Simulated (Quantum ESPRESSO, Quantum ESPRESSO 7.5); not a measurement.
**Complex bands of TlCl (caesium chloride type) under compression and tension**

How does squeezing or stretching TlCl (caesium chloride type) change its quality as a tunnel barrier?

Calculated with Quantum ESPRESSO 7.5; plane-wave DFT, PBE, GBRV ultrasoft pseudopotentials.

The structure was built from a prototype and need not be the compound's stable phase.

### 1. Set-up

Symmetry: Pm-3m, No. 221, cubic system. The conventional cell has a = 3.727 Å, b = 3.727 Å, c = 3.727 Å, α = 90.00°, β = 90.00°, γ = 90.00°. Nearest to Tl lie 8 Cl at 3.23 Å. Nearest to Cl lie 8 Tl at 3.23 Å. Farther neighbours and most contacts between anions are not listed.

### 2. Ground state, a = 3.727 Å

pwcond needs a cell whose third axis lies along the current and stands perpendicular to the other two.

The input, a0.scf.in:

```
&control
  prefix = 'a0.scf'
  outdir = './out'
  pseudo_dir = './pseudo'
  calculation = 'scf'
  tprnfor = .true.
/
&system
  ibrav = 0
  nat = 2
  ntyp = 2
  ecutwfc = 40
  ecutrho = 200
  occupations = 'fixed'
  nbnd = 14
/
&electrons
  conv_thr = 1e-09
  mixing_beta = 0.6
  electron_maxstep = 120
/
ATOMIC_SPECIES
  Tl  204.3800  tl_pbe_v1.2.uspp.F.UPF
  Cl  35.4500  cl_pbe_v1.4.uspp.F.UPF
CELL_PARAMETERS angstrom
  3.72700000000000 0.00000000000000 0.00000000000000
  0.00000000000000 3.72700000000000 0.00000000000000
  0.00000000000000 0.00000000000000 3.72700000000000
ATOMIC_POSITIONS crystal
  Tl  0.000000000000 0.000000000000 0.000000000000
  Cl  0.500000000000 0.500000000000 0.500000000000
K_POINTS automatic
  6 6 6 0 0 0
```

Started as:

```bash
> OMP_NUM_THREADS=1 mpirun -n 2 pw.x -nk 2 -in a0.scf.in > a0.scf.out
```

Output:

```text
Program PWSCF v.7.5 starts
[citation notice left out]

     Parallel version (MPI & OpenMP), running on       2 processor cores
     Number of MPI processes:                 2
     Threads/MPI process:                     1

     MPI processes distributed on     1 nodes
[...]
Current dimensions of program PWSCF are:
     Max number of different atomic species (ntypx) = 10
     Max number of k-points (npk) =  40000
     Max angular momentum in pseudopotentials (lmaxx) =  4
     Message from routine setup:
     using ibrav=0 with symmetry is DISCOURAGED, use correct ibrav instead

     K-points division:     npool     =       2
     Subspace diagonalization in iterative solution of the eigenvalue problem:
     a serial algorithm will be used

     G-vector sticks info
     --------------------
     sticks:   dense  smooth     PW     G-vecs:    dense   smooth      PW
     Sum         793     633    193                16831    11981    2103

     Using Slab Decomposition

     bravais-lattice index     =            0
     lattice parameter (alat)  =       7.0430  a.u.
     unit-cell volume          =     349.3613 (a.u.)^3
     number of atoms/cell      =            2
     number of atomic types    =            2
     number of electrons       =        20.00
     number of Kohn-Sham states=           14
     kinetic-energy cutoff     =      40.0000  Ry
     charge density cutoff     =     200.0000  Ry
     scf convergence threshold =      1.0E-09
     mixing beta               =       0.6000
     number of iterations used =            8  plain     mixing
     Exchange-correlation=  SLA  PW   PBX  PBC
                           (   1   4   3   4   0   0   0)

     celldm(1)=   7.043009  celldm(2)=   0.000000  celldm(3)=   0.000000
     celldm(4)=   0.000000  celldm(5)=   0.000000  celldm(6)=   0.000000

     crystal axes: (cart. coord. in units of alat)
               a(1) = (   1.000000   0.000000   0.000000 )
               a(2) = (   0.000000   1.000000   0.000000 )
               a(3) = (   0.000000   0.000000   1.000000 )

     reciprocal axes: (cart. coord. in units 2 pi/alat)
               b(1) = (  1.000000  0.000000  0.000000 )
               b(2) = (  0.000000  1.000000  0.000000 )
               b(3) = (  0.000000  0.000000  1.000000 )

     PseudoPot. # 1 for Tl read from file:
     ./pseudo/tl_pbe_v1.2.uspp.F.UPF
     Pseudo is Ultrasoft + core correction, Zval = 13.0
     Generated by new atomic code, or converted to UPF format
     Using radial grid of  899 points,  6 beta functions with:
                l(1) =   0
                l(2) =   0
                l(3) =   1
                l(4) =   1
                l(5) =   2
                l(6) =   2
     Q(r) pseudized with  6 coefficients,  rinner =    1.100   1.100   1.100
                                                       1.100   1.100

     PseudoPot. # 2 for Cl read from file:
     ./pseudo/cl_pbe_v1.4.uspp.F.UPF
     Pseudo is Ultrasoft + core correction, Zval =  7.0
     Generated by new atomic code, or converted to UPF format
     Using radial grid of  909 points,  6 beta functions with:
                l(1) =   0
                l(2) =   0
                l(3) =   1
                l(4) =   1
                l(5) =   2
                l(6) =   2
     Q(r) pseudized with  8 coefficients,  rinner =    1.300   1.300   1.300
                                                       1.300   1.300

     atomic species   valence    mass     pseudopotential
     Tl               13.00   204.38000     Tl( 1.00)
     Cl                7.00    35.45000     Cl( 1.00)

     48 Sym. Ops., with inversion, found

   Cartesian axes

     site n.     atom                  positions (alat units)
         1        Tl     tau(   1) = (   0.0000000   0.0000000   0.0000000  )
         2        Cl     tau(   2) = (   0.5000000   0.5000000   0.5000000  )

     number of k points=    20
                       cart. coord. in units 2pi/alat
        k(    1) = (   0.0000000   0.0000000   0.0000000), wk =   0.0092593
        k(    2) = (   0.0000000   0.0000000   0.1666667), wk =   0.0555556
        k(    3) = (   0.0000000   0.0000000   0.3333333), wk =   0.0555556
        k(    4) = (   0.0000000   0.0000000  -0.5000000), wk =   0.0277778
        k(    5) = (   0.0000000   0.1666667   0.1666667), wk =   0.1111111
        k(    6) = (   0.0000000   0.1666667   0.3333333), wk =   0.2222222
        k(    7) = (   0.0000000   0.1666667  -0.5000000), wk =   0.1111111
        k(    8) = (   0.0000000   0.3333333   0.3333333), wk =   0.1111111
        k(    9) = (   0.0000000   0.3333333  -0.5000000), wk =   0.1111111
        k(   10) = (   0.0000000  -0.5000000  -0.5000000), wk =   0.0277778
[...]
k(   20) = (  -0.5000000  -0.5000000  -0.5000000), wk =   0.0092593

     Dense  grid:    16831 G-vectors     FFT dimensions: (  32,  32,  32)

     Smooth grid:    11981 G-vectors     FFT dimensions: (  30,  30,  30)

     Estimated max dynamical RAM per process >      40.47 MB

     Estimated total dynamical RAM >      76.82 MB

     Check: negative core charge=   -0.000007

     Initial potential from superposition of free atoms

     starting charge      19.9951, renormalised to      20.0000

     negative rho (up, down):  6.805E-02 0.000E+00
     Starting wfcs are   13 randomized atomic wfcs +    1 random wfcs

     total cpu time spent up to now is        0.9 secs

     per-process dynamical memory:    39.9 Mb

     Self-consistent Calculation

     iteration #  1     ecut=    40.00 Ry     beta= 0.60
     Davidson diagonalization with overlap
     ethr =  1.00E-02,  avg # of iterations =  4.9

     Threshold (ethr) on eigenvalues was too large:
     Diagonalizing with lowered threshold

     Davidson diagonalization with overlap
     ethr =  3.68E-04,  avg # of iterations =  3.6

     negative rho (up, down):  6.816E-02 0.000E+00

     total cpu time spent up to now is        1.3 secs

     total energy              =    -178.36766578 Ry
     estimated scf accuracy    <       0.07282751 Ry

     iteration #  2     ecut=    40.00 Ry     beta= 0.60
[...]
negative rho (up, down):  6.755E-02 0.000E+00

[...]
total energy              =    -178.38971776 Ry
     estimated scf accuracy    <       0.01608176 Ry

     iteration #  3     ecut=    40.00 Ry     beta= 0.60
[...]
negative rho (up, down):  6.703E-02 0.000E+00

[...]
total energy              =    -178.39294844 Ry
     estimated scf accuracy    <       0.00041406 Ry

     iteration #  4     ecut=    40.00 Ry     beta= 0.60
[...]
negative rho (up, down):  6.702E-02 0.000E+00

[...]
total energy              =    -178.39304900 Ry
     estimated scf accuracy    <       0.00002079 Ry

     iteration #  5     ecut=    40.00 Ry     beta= 0.60
[...]
negative rho (up, down):  6.701E-02 0.000E+00

[...]
total energy              =    -178.39305594 Ry
     estimated scf accuracy    <       0.00000234 Ry

     iteration #  6     ecut=    40.00 Ry     beta= 0.60
[...]
negative rho (up, down):  6.700E-02 0.000E+00

[...]
total energy              =    -178.39305697 Ry
     estimated scf accuracy    <       0.00000160 Ry

     iteration #  7     ecut=    40.00 Ry     beta= 0.60
[...]
negative rho (up, down):  6.700E-02 0.000E+00

[...]
total energy              =    -178.39305743 Ry
     estimated scf accuracy    <       0.00000008 Ry

     iteration #  8     ecut=    40.00 Ry     beta= 0.60
[...]
negative rho (up, down):  6.700E-02 0.000E+00

[...]
total energy              =    -178.39305744 Ry
     estimated scf accuracy    <          8.7E-09 Ry

     iteration #  9     ecut=    40.00 Ry     beta= 0.60
[...]
negative rho (up, down):  6.700E-02 0.000E+00

[...]
total energy              =    -178.39305744 Ry
     estimated scf accuracy    <          3.1E-09 Ry

     iteration # 10     ecut=    40.00 Ry     beta= 0.60
[...]
negative rho (up, down):  6.700E-02 0.000E+00

[...]
End of self-consistent calculation

          k = 0.0000 0.0000 0.0000 (  1503 PWs)   bands (ev):

    -7.7248  -3.5246  -3.5246  -3.2139  -3.2139  -3.2139   1.8457   4.6788
     4.6788   4.6788  14.1961  14.7669  14.7669  14.7669

          k = 0.0000 0.0000 0.1667 (  1474 PWs)   bands (ev):

    -7.6473  -3.5192  -3.4697  -3.2414  -3.2414  -3.2108   1.4897   4.8017
     4.8017   5.0029  12.3553  14.3442  14.3442  14.3450

          k = 0.0000 0.0000 0.3333 (  1482 PWs)   bands (ev):

    -7.4826  -3.5088  -3.3694  -3.2967  -3.2967  -3.2052   0.8837   5.0628
     5.0628   5.8282   9.9168  13.5420  13.5420  14.7252

          k = 0.0000 0.0000-0.5000 (  1510 PWs)   bands (ev):

    -7.3945  -3.5045  -3.3247  -3.3243  -3.3243  -3.2032   0.6165   5.2026
     5.2026   6.6354   8.4864  13.1596  13.1596  14.9909

          k = 0.0000 0.1667 0.1667 (  1472 PWs)   bands (ev):

    -7.5795  -3.4907  -3.4356  -3.2599  -3.2418  -3.2327   1.3917   4.2319
     4.8991   5.6658  11.9076  12.8565  14.1838  15.1727

          k = 0.0000 0.1667 0.3333 (  1497 PWs)   bands (ev):

    -7.4370  -3.4730  -3.3358  -3.2914  -3.2905  -3.2291   1.0789   4.2066
     5.1024   6.0823  10.1078  12.6462  13.7706  15.4353

[...]
highest occupied, lowest unoccupied level (ev):     6.6354    8.4864

!    total energy              =    -178.39305744 Ry
     estimated scf accuracy    <          9.8E-11 Ry

     The total energy is the sum of the following terms:
     one-electron contribution =     -24.87740390 Ry
     hartree contribution      =      26.59145146 Ry
     xc contribution           =     -71.56213959 Ry
     ewald contribution        =    -108.54496543 Ry

     convergence has been achieved in  10 iterations

     negative rho (up, down):  6.700E-02 0.000E+00

     Forces acting on atoms (cartesian axes, Ry/au):

     atom    1 type  1   force =     0.00000000    0.00000000    0.00000000
     atom    2 type  2   force =     0.00000000    0.00000000    0.00000000

     Total force =     0.000000     Total SCF correction =     0.000000

[...]
=------------------------------------------------------------------------------=
   JOB DONE.
=------------------------------------------------------------------------------=
```

Elapsed: 3.9 s, on 2 MPI ranks of Intel Xeon 6975P-C (Granite Rapids), shared host; peak memory 0.18 GiB; 7.2 s of CPU time.

Read from the output:

| Property | Result |
| --- | --- |
| free energy | -2427.1612 eV |
| valence top, on the run's zero | 6.635 eV |
| conduction bottom, on the run's zero | 8.486 eV |
| gap by band count | 1.851 eV |

(Continued in part 2 of 4.)

[Logs are printed without paths, hosts, clocks, repeated set-up lines and the standing remarks that a program may print on its own settings, such as how far it seeks lower states.]

[Hosts, paths, dates, database ids (printed as entryN), source tags and the programs' standing remarks are cut or masked in the printed files.]

[Maps of the electrostatic potential energy from the unnamed code leave out the sawtooth potential of an applied field or a dipole correction, so their vacuum need not be flat; planar profiles and work functions include it.]
